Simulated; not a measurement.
# 3-layer F-CC-F chair (AA) in a perpendicular field

Aim: how the 3-layer F-CC-F chair (AA) screens a field along its normal, and what the field does to its bands. A positive field points along +c.

Program: an electronic-structure code. Level of theory: plane-wave DFT, PBE-D3(BJ), built-in PAW. Results are calculated unless marked as measured.

## (1) Set-up

The cell holds 12 atoms: 6 F and 6 C. Its edges and angles: a = 2.508 Å, b = 2.508 Å, c = 60.800 Å, α = 90.0°, β = 90.0°, γ = 120.0°. Regions: layer 1: F-CC-F chair, 4 atoms (2 F and 2 C); layer 2: F-CC-F chair, 4 atoms (2 F and 2 C); layer 3: F-CC-F chair, 4 atoms (2 F and 2 C). Vacuum lies along c.

## (2) Relaxation

The starting cell is a guess, so the in-plane lattice and the atoms are relaxed first, with the slab cut off from its images along the normal.

input.yaml

```yaml
crystal:
  lattice:
    - [2.508, 0.0, 0.0]
    - [-1.254, 2.1719917127, 0.0]
    - [0.0, 0.0, 60.8000000002]
  atoms:
    - { symbol: F, position: [0.6666666667, 0.3333333333, 0.3774671053] }
    - { symbol: C, position: [0.6666666667, 0.3333333333, 0.3993421053] }
    - { symbol: C, position: [0.3333333333, 0.6666666667, 0.4076754386] }
    - { symbol: F, position: [0.3333333333, 0.6666666667, 0.4295504386] }
    - { symbol: F, position: [0.6666666667, 0.3333333333, 0.4739583334] }
    - { symbol: C, position: [0.6666666667, 0.3333333333, 0.4958333333] }
    - { symbol: C, position: [0.3333333333, 0.6666666667, 0.5041666667] }
    - { symbol: F, position: [0.3333333333, 0.6666666667, 0.5260416666] }
    - { symbol: F, position: [0.6666666667, 0.3333333333, 0.5704495614] }
    - { symbol: C, position: [0.6666666667, 0.3333333333, 0.5923245614] }
    - { symbol: C, position: [0.3333333333, 0.6666666667, 0.6006578947] }
    - { symbol: F, position: [0.3333333333, 0.6666666667, 0.6225328947] }
  periodic: [true, true, false]
kpoints:
  mp_grid: { grid: [18, 18, 1] }
hamiltonian:
  xc: pbe
  dispersion: d3bj
scf:
  occupations: { method: fermi_dirac, width: 0.05 }
  convergence: { dr2_threshold: 1.0e-09 }
relax:
  f_tol: 0.004
  max_steps: 90
  cell: {}
output:
  write_potential: true
  write_density: true
  volumetric_format: npy
```

On the command line:

```sh
$ dft run input.yaml --threads 4 --pin off --max-ram 8192MiB --backend cpu --events-out ev --progress --plain --runs-dir out
```

Numbers of over 12 decimals in the logs are rounded to 6 here.

The program printed:

```text
Warning: relax.cell: scf.convergence.dr2_threshold = 1e-9 eV is looser than the 1.93545265468e-10 eV advised for a relaxation that steers and ends on the stress (1e-10 eV for each atom of the cell: 12, times the square of relax.cell.stress_2d_tol = 0.05 N/m over 24.9 Å (the atoms' height at the walk's start and 5 Å past either face), 2.008e-2 GPa, over a crystal's default 0.05). What an SCF threshold leaves in a stress goes as its square root, and in the free energy as the threshold itself, and one threshold admits the most on a small cell: [figures from the program's tests cut] Set scf.convergence.dr2_threshold to 1.93545265468e-10 eV or tighter. [rest of the remark cut]
Engine: dft, x86_64-unknown-linux-gnu
Pseudopotentials: kind: paw
Pseudopotential: F, paw, valence charge 7, recommended cutoff 420 eV (normal), F.paw
Pseudopotential: C, paw, valence charge 4, recommended cutoff 420 eV (normal), C.paw
Functional definition: PBE
  parameter kappa = 0.804
  parameter beta = 0.066725
  exchange = pbe_x(kappa = kappa, mu = beta*pi^2/3)
  correlation = pbe_c(beta = beta)
Crystal: 12 atoms, lattice volume = 331.199 Å³
Basis set: ecut = 420 eV, 6461 PW (Γ), exchange–correlation on 36×36×864 points (8 copies of the dense FFT grid, shifted against one another)
Bands: 45, of which v1, the nominal top of the filled ones, is band 33 counted from 1 (32 counted from 0)
Symmetry: 12 space group operations
Space group: P-3m1 (ITA 164), of the structure as read, at distance tolerance 6.9e-5 Å
k-points: 37 of 324
Non-local potential: F, projectors of the file, l = 0: 2, l = 1: 2, l = 2: 1
Non-local potential: C, projectors of the file, l = 0: 2, l = 1: 2, l = 2: 1
PAW form: soft (Blöchl's): semilocal exchange-correlation on the pseudo side does not see the compensation charge
PAW one-centre angular grid: F, 110 points (default); XC on 64 Gauss nodes
PAW one-centre angular grid: C, 110 points (default); XC on 64 Gauss nodes
Initial density: superposition of atomic densities (neutral atoms: chi_scale 0, normalization atom), corrected by the library's trained network
Initial wavefunctions: pseudopotential atomic-orbital guess
Functional: x = pbe(κ = 0.804, μ = 0.219515), c = pbe(β = 0.066725)
SCF iter   1: F=—  HF=-6349.348210 eV  |F-HF|=—  |Δ(HF+E_count)|=         —  Δρ=5.13e-3  dr2=3.31e-2  ethr=1.77e-3  ⟨swp⟩=11.8  Hψ=11661  notcnv=0  defer=61
preconditioner: auto → Resta (q_TF=auto, 2.085 Å⁻¹)  ε∞=1.7  [insulator: Δε(μ)=3.119 eV  Ē_g=19.393 eV  σ=0.050 eV  W_gap=1.00  n_scr=40 (ndim 8)  ℏωp=16.6 eV  f_vac=0.712  D(μ)=0.00/eV (n_scr^D=0)  ε∞_Penn≈1.7  vacuum switching on, ρ_ref=2.7e-2 e/Å³]
SCF iter   2: F=—  HF=-6349.345402 eV  |F-HF|=—  |Δ(HF+E_count)|=   2.81e-3  Δρ=2.40e-3  dr2=7.35e-3  ethr=5.02e-5  ⟨swp⟩=4.4  Hψ=4473  notcnv=0  defer=175
SCF iter   3: F=—  HF=-6349.346253 eV  |F-HF|=—  |Δ(HF+E_count)|=   8.51e-4  Δρ=8.91e-4  dr2=1.79e-3  ethr=1.11e-5  ⟨swp⟩=3.1  Hψ=3305  notcnv=0  defer=175
SCF iter   4: F=—  HF=-6349.346445 eV  |F-HF|=—  |Δ(HF+E_count)|=   1.92e-4  Δρ=1.19e-4  dr2=2.64e-5  ethr=2.71e-6  ⟨swp⟩=4.0  Hψ=3683  notcnv=0  defer=175
SCF iter   5: F=—  HF=-6349.346513 eV  |F-HF|=—  |Δ(HF+E_count)|=   6.81e-5  Δρ=7.30e-5  dr2=1.76e-5  ethr=4.00e-8  ⟨swp⟩=3.6  Hψ=4163  notcnv=0  defer=182
SCF iter   6: F=—  HF=-6349.346511 eV  |F-HF|=—  |Δ(HF+E_count)|=   2.79e-6  Δρ=2.00e-5  dr2=1.06e-6  ethr=2.66e-8  ⟨swp⟩=2.2  Hψ=2310  notcnv=0  defer=182
SCF iter   7: F=—  HF=-6349.346582 eV  |F-HF|=—  |Δ(HF+E_count)|=   7.11e-5  Δρ=7.50e-6  dr2=8.86e-8  ethr=1.61e-9  ⟨swp⟩=3.5  Hψ=3271  notcnv=0  defer=182
SCF iter   8: F=—  HF=-6349.346582 eV  |F-HF|=—  |Δ(HF+E_count)|=   2.20e-7  Δρ=1.58e-6  dr2=6.55e-9  ethr=1.34e-10  ⟨swp⟩=3.2  Hψ=3512  notcnv=0  defer=182
SCF iter   9: F=-6349.346582 eV  HF=-6349.346582 eV  |F-HF|=1.31e-9  |Δ(HF+E_count)|=  8.61e-10  Δρ=5.30e-7  dr2=3.95e-10  ethr=1.52e-12  ⟨swp⟩=11.6  Hψ=12885  notcnv=0
SCF 1 converged in 9 iterations: F = -6349.346582 eV  dr2 = 3.95e-10
  greatest PAW one-centre occupation: 0.935 electrons in one spin orbital (limit 2), on the F atom at site 8 (counted from 0), in its partial waves of l = 0
relax step   1: F+E_penalty+E_count = -6349.34658181 eV  Δ(F+E_penalty+E_count) = +0.000e0 eV  max|allowed force component| = 1.754e0 eV/Å  Δτ_max = 0.0000 Å  P = +33.301 N/m  Ω = 331.199 Å³  fix = [c, alpha, beta]  reactions: c +0.000 N/m  (9 SCF iters, accepted)
Crystal: 12 atoms, lattice volume = 346.410 Å³
Basis set: ecut = 420 eV, 6929 PW (Γ), exchange–correlation on 36×36×864 points (8 copies of the dense FFT grid, shifted against one another)
Initial density: handed on by an earlier stage of this run
Initial wavefunctions: those handed on with the density
iter 1 solved again at ethr=1.90e-4 eV; its pass at ethr=3.10e-3 eV (dr2=1.25e-1 eV) is discarded
SCF iter   1: F=—  HF=-6349.818815 eV  |F-HF|=—  |Δ(HF+E_count)|=         —  Δρ=7.12e-3  dr2=1.27e-1  ethr=1.90e-4  ⟨swp⟩=4.8  Hψ=10375  notcnv=0  defer=15
preconditioner: auto → Resta (q_TF=auto, 2.070 Å⁻¹)  ε∞=1.7  [insulator: Δε(μ)=3.021 eV  Ē_g=18.898 eV  σ=0.050 eV  W_gap=1.00  n_scr=40 (ndim 8)  ℏωp=16.2 eV  f_vac=0.714  D(μ)=0.00/eV (n_scr^D=0)  ε∞_Penn≈1.7  vacuum switching on, ρ_ref=2.6e-2 e/Å³]
SCF iter   2: F=—  HF=-6349.783240 eV  |F-HF|=—  |Δ(HF+E_count)|=   3.56e-2  Δρ=3.15e-3  dr2=1.54e-2  ethr=1.90e-4  ⟨swp⟩=4.6  Hψ=3732  notcnv=0  defer=49
SCF iter   3: F=—  HF=-6349.782507 eV  |F-HF|=—  |Δ(HF+E_count)|=   7.33e-4  Δρ=1.23e-3  dr2=2.32e-3  ethr=2.33e-5  ⟨swp⟩=3.1  Hψ=3791  notcnv=0  defer=68
SCF iter   4: F=—  HF=-6349.782174 eV  |F-HF|=—  |Δ(HF+E_count)|=   3.33e-4  Δρ=3.68e-4  dr2=2.26e-4  ethr=3.52e-6  ⟨swp⟩=3.0  Hψ=3367  notcnv=0  defer=68
SCF iter   5: F=—  HF=-6349.782247 eV  |F-HF|=—  |Δ(HF+E_count)|=   7.26e-5  Δρ=9.31e-5  dr2=2.25e-5  ethr=3.42e-7  ⟨swp⟩=3.1  Hψ=3481  notcnv=0  defer=68
SCF iter   6: F=—  HF=-6349.782272 eV  |F-HF|=—  |Δ(HF+E_count)|=   2.49e-5  Δρ=3.93e-5  dr2=5.89e-6  ethr=3.40e-8  ⟨swp⟩=3.2  Hψ=3335  notcnv=0  defer=68
SCF iter   7: F=—  HF=-6349.782346 eV  |F-HF|=—  |Δ(HF+E_count)|=   7.39e-5  Δρ=1.01e-5  dr2=1.43e-7  ethr=8.93e-9  ⟨swp⟩=2.9  Hψ=3031  notcnv=0  defer=79
SCF iter   8: F=—  HF=-6349.782346 eV  |F-HF|=—  |Δ(HF+E_count)|=   2.50e-7  Δρ=3.44e-6  dr2=2.00e-8  ethr=2.17e-10  ⟨swp⟩=3.2  Hψ=3720  notcnv=0  defer=79
SCF iter   9: F=-6349.782346 eV  HF=-6349.782346 eV  |F-HF|=1.11e-9  |Δ(HF+E_count)|=   9.26e-9  Δρ=5.94e-7  dr2=5.48e-10  ethr=1.52e-12  ⟨swp⟩=9.7  Hψ=14097  notcnv=0
SCF 2 converged in 9 iterations: F = -6349.782346 eV  dr2 = 5.48e-10
[...]
relax step  10: F+E_penalty+E_count = -6349.92318605 eV  Δ(F+E_penalty+E_count) = +1.379e-3 eV  max|allowed force component| = 1.876e-3 eV/Å  Δτ_max = 0.0038 Å  P = -0.063 N/m  Ω = 355.301 Å³  energy of the carried Pulay correction = -5.754e-3 eV  fix = [c, alpha, beta]  reactions: c -0.000 N/m  (8 SCF iters, accepted)
relax step  11: F+E_penalty+E_count = -6349.92331251 eV  Δ(F+E_penalty+E_count) = -1.265e-4 eV  max|allowed force component| = 4.150e-4 eV/Å  Δτ_max = 0.0023 Å  P = -0.004 N/m  Ω = 355.250 Å³  energy of the carried Pulay correction = -5.634e-3 eV  fix = [c, alpha, beta]  reactions: c -0.000 N/m  (7 SCF iters, accepted)
relax step  12: F+E_penalty+E_count = -6349.92332730 eV  Δ(F+E_penalty+E_count) = -1.479e-5 eV  max|allowed force component| = 7.345e-4 eV/Å  Δτ_max = 0.0049 Å  P = -0.001 N/m  Ω = 355.245 Å³  energy of the carried Pulay correction = -5.623e-3 eV  fix = [c, alpha, beta]  reactions: c -0.000 N/m  (7 SCF iters, accepted)
relax step  13: F+E_penalty+E_count = -6349.92919583 eV  Δ(F+E_penalty+E_count) = -5.869e-3 eV  max|allowed force component| = 9.301e-4 eV/Å  Δτ_max = 0.0000 Å  P = +0.079 N/m  Ω = 355.245 Å³  fix = [c, alpha, beta]  reactions: c +0.000 N/m  stress off target by 7.85e-2 N/m on what of the cell is left free  SCF on the basis re-selected at this cell (its energy is not comparable with the rows above)  (5 SCF iters)
relax step  14: F+E_penalty+E_count = -6349.92904759 eV  Δ(F+E_penalty+E_count) = +1.482e-4 eV  max|allowed force component| = 1.845e-4 eV/Å  Δτ_max = 0.0003 Å  P = +0.000 N/m  Ω = 355.314 Å³  energy of the carried Pulay correction = -1.510e-4 eV  fix = [c, alpha, beta]  reactions: c +0.000 N/m  (6 SCF iters, accepted)
iter 1 solved again at ethr=1.65e-7 eV; its pass at ethr=3.10e-3 eV (dr2=1.09e-4 eV) is discarded
SCF iter   1: F=—  HF=-6349.929031 eV  |F-HF|=—  |Δ(HF+E_count)|=         —  Δρ=2.33e-6  dr2=3.35e-9  ethr=1.65e-7  ⟨swp⟩=6.1  Hψ=19029  notcnv=0
eigensolver tolerance schedule: the retry pair's looser diagonalisation over-reported the residual by 32533.77 of it (diagonalisation noise at an unbounded share of the residual, at the tolerance the schedule requests for it); recorded, not acted on — ethr = c·dr2/N_el stays at c = 1.0e-1
preconditioner: auto → Resta (q_TF=auto, 2.061 Å⁻¹)  ε∞=1.8  [insulator: Δε(μ)=3.044 eV  Ē_g=18.457 eV  σ=0.050 eV  W_gap=1.00  n_scr=38 (ndim 8)  ℏωp=16.0 eV  f_vac=0.712  D(μ)=0.00/eV (n_scr^D=0)  ε∞_Penn≈1.8  vacuum switching on, ρ_ref=2.5e-2 e/Å³]
SCF iter   2: F=—  HF=-6349.929235 eV  |F-HF|=—  |Δ(HF+E_count)|=   2.05e-4  Δρ=9.73e-7  dr2=6.02e-10  ethr=1.52e-12  ⟨swp⟩=20.4  Hψ=20677  notcnv=0
SCF iter   3: F=-6349.929235 eV  HF=-6349.929235 eV  |F-HF|=4.73e-10  |Δ(HF+E_count)|=  9.71e-10  Δρ=4.63e-7  dr2=1.32e-10  ethr=1.00e-12  ⟨swp⟩=7.5  Hψ=11172  notcnv=0
SCF 15 converged in 3 iterations: F = -6349.929235 eV  dr2 = 1.32e-10
relax step  15: F+E_penalty+E_count = -6349.92923546 eV  Δ(F+E_penalty+E_count) = -1.879e-4 eV  max|allowed force component| = 1.993e-4 eV/Å  Δτ_max = 0.0000 Å  P = +0.003 N/m  Ω = 355.314 Å³  fix = [c, alpha, beta]  reactions: c +0.000 N/m  stress off target by 3.11e-3 N/m on what of the cell is left free  SCF on the basis re-selected at this cell (its energy is not comparable with the rows above)  (3 SCF iters)
basis re-selected at this cell: Δ(F+E_penalty+E_count) = -1.879e-4 eV, ΔP = +0.003 N/m vs the last step (what re-selecting the basis moved, of the pressure what is left beyond the Pulay correction that the steps carried, after the strain that the cell walked since its last selection, with what the two solves' SCF thresholds leave and, on support functions, any second-order correction that the steps lacked; it is no m [...]
WARN: The output density's exchange-correlation potential varies sharply where the density is thin. Do not read a vacuum level from v_tot or v_xc, or from such a field of the output density. On a cell that repeats whose density bears no net charge and no dipole along the vacuum's axis use v_es (v_loc + v_h of the components); under efield.dipole_correction with no amplitude use v_es + v_field, which holds any externa [...]
SCF converged after 3 iterations
Free energy (F): -6349.929235 eV
Harris-Foulkes:  -6349.929235 eV  (|F-HF|=4.73e-10)
Internal energy: -6349.929235 eV  (E = F + TS)
E sigma→0 (E₀):  -6349.929235 eV
Fermi energy:    -6.118656 eV
--- Per-component energies (eV) ---
  E_band       = -1146.997403
  E_kinetic    = 1774.810873
  E_local      = -638064.952092  (includes V_loc(G=0)·N_el)
  E_nonlocal   = 598.582772
  E_hartree    = 317971.634774
  E_xc         = -762.343220
  E_vxc        = -965.169883  (∫ρ·V_xc dr)
  E_paw        = -1796.219663  (= ΣΔE_a)
  E_vpaw       = -433.551152  (= ΣTr[D̂ρ^β])
  E_aug_tail   = 0.012473  (compensation charges beyond the density's cutoff)
  E_ewald      = 313929.540921
  E_disp       = -0.996075  (pairwise vdW)
  E_smearing   = -0.000000  (= −TS)
  E_closure    = 0.000000  (closes the sum)
  Σ components = -6349.929235   (vs F -6349.929235, Δ=0.00e0)
--- Forces (eV/Å), atoms counted from 1 ---
  atom   1  F     -0.00000000     0.00000000    -0.00019030
  atom   2  C      0.00000000    -0.00000000    -0.00002362
  atom   3  C     -0.00000000     0.00000000     0.00019932
  atom   4  F      0.00000000     0.00000000     0.00001565
  atom   5  F     -0.00000000    -0.00000000    -0.00013002
  atom   6  C      0.00000000    -0.00000000    -0.00002634
  atom   7  C     -0.00000000     0.00000000     0.00002634
  atom   8  F      0.00000000     0.00000000     0.00013002
  atom   9  F     -0.00000000     0.00000000    -0.00001565
  atom  10  C      0.00000000    -0.00000000    -0.00019932
  atom  11  C     -0.00000000     0.00000000     0.00002362
  atom  12  F      0.00000000     0.00000000     0.00019030
  max |Σ_I F_I| component: 6.01e-17 eV/Å
--- 2D stress c σ (N/m, compression-positive) ---
        0.003111       0.000000       0.000000
       -0.000000       0.003111      -0.000000
        0.000000      -0.000000       0.000000
  P = ½ c Tr σ = 0.0031 N/m
--- Band table (eV; the first three rows and the last of 37) ---
  k-point 0: bands = [... 29 lower, -7.6959, -7.6959, -7.6925, -7.6925, -4.6482, -4.4688, -4.2608, -0.2943 (-0.2943°), ... 8 higher]
  k-point 1: bands = [... 29 lower, -7.9119, -7.7796, -7.7734, -7.7692, -4.4699, -4.2899, -4.0796, -0.2741 (-0.2742°), ... 8 higher]
  k-point 2: bands = [... 29 lower, -8.4515, -7.9804, -7.9726, -7.9669, -4.0513, -3.8765, -3.6701, -0.2206 (-0.2205°), ... 8 higher]
  k-point 36: bands = [... 29 lower, -11.3147, -10.7504, -10.6987, -10.6512, 1.2170, 1.2170, 1.2574, 1.2574, ... 8 higher]
  ° read free of the cell's end (the report's vacuum.weakly_bound_levels)
--- Relaxed structure (12 steps of the walk, 12 accepted, 3 SCFs on fresh bases) ---
  F+E_penalty+E_count = -6349.92923546 eV   max|allowed force component| = 1.993e-4 eV/Å   (the final SCF, on the basis selected at the relaxed cell)
  cell:  # Å, volume = 355.3137 Å³
    - [2.597699, 0.0, 0]
    - [-1.298850, 2.249674, 0]
    - [0, 0, 60.8000000002]
  atoms:
    - { symbol: F, position: [0.666667, 0.333333, 0.375791] }
    - { symbol: C, position: [0.666667, 0.333333, 0.398347] }
    - { symbol: C, position: [0.333333, 0.666667, 0.406442] }
    - { symbol: F, position: [0.333333, 0.666667, 0.428994] }
    - { symbol: F, position: [0.666667, 0.333333, 0.473402] }
    - { symbol: C, position: [0.666667, 0.333333, 0.495954] }
    - { symbol: C, position: [0.333333, 0.666667, 0.504046] }
    - { symbol: F, position: [0.333333, 0.666667, 0.526598] }
    - { symbol: F, position: [0.666667, 0.333333, 0.571006] }
    - { symbol: C, position: [0.666667, 0.333333, 0.593558] }
    - { symbol: C, position: [0.333333, 0.666667, 0.601653] }
    - { symbol: F, position: [0.333333, 0.666667, 0.624209] }
```

It took 7.3 min on 4 threads of Intel Xeon at 2.50GHz (Skylake/Cascade Lake), shared host; peak memory 1.1 GiB; 20 min of CPU time.

Relaxation path:

```tsv
step	energy less that of the first step (eV)	largest force component (eV/Å)	volume (Å³)
1	0.0000	1.7544	331.20
2	-0.4358	0.8363	346.41
3	-0.4992	0.1634	351.84
4	-0.4983	0.0226	353.27
5	-0.4993	0.0102	352.91
6	-0.4996	0.0048	352.81
7	-0.4996	0.0017	352.79
8*	-0.5788	0.0074	352.79
9	-0.5780	0.0386	354.55
10	-0.5766	0.0019	355.30
11	-0.5767	0.0004	355.25
12	-0.5767	0.0007	355.25
13*	-0.5826	0.0009	355.25
14	-0.5825	0.0002	355.31
15*	-0.5827	0.0002	355.31
```

Relaxation steps marked * repeat the geometry before them on a plane-wave basis chosen anew for their cell, so energy and pressure can jump there.

Forces are held to the 12 operations that the run works with; a distortion that breaks them can't arise in this run.

```tsv
cell as run	before	after	change
a (Å)	2.508	2.598	+3.6 %
b (Å)	2.508	2.598	+3.6 %
```

The atoms that moved most (Å, along periodic axes as changes of fractional coordinates times the final cell, across vacuum about the mean position):

```tsv
atom	dx	dy	dz	length
F12	0.000	0.000	0.102	0.102
F1	0.000	0.000	-0.102	0.102
C10	0.000	0.000	0.075	0.075
C3	0.000	0.000	-0.075	0.075
C11	0.000	0.000	0.060	0.060
C2	0.000	0.000	-0.060	0.060
F4	0.000	0.000	-0.034	0.034
F9	0.000	0.000	0.034	0.034
```

Numbers from this step:

```
gap on the k-mesh : 3.044 eV
```

The lattice constant a goes from 2.508 to 2.598 Å.

(Part 1 of 2 ends here.)

[Logs are printed without paths, hosts, clocks, repeated set-up lines and the standing remarks that a program may print on its own settings, such as how far it seeks lower states.]

[Hosts, paths, dates, database ids (printed as entryN), source tags and the programs' standing remarks are cut or masked in the printed files.]

[Maps of the electrostatic potential energy from the program leave out the sawtooth potential of an applied field or a dipole correction, so their vacuum need not be flat; planar profiles and work functions include it.]
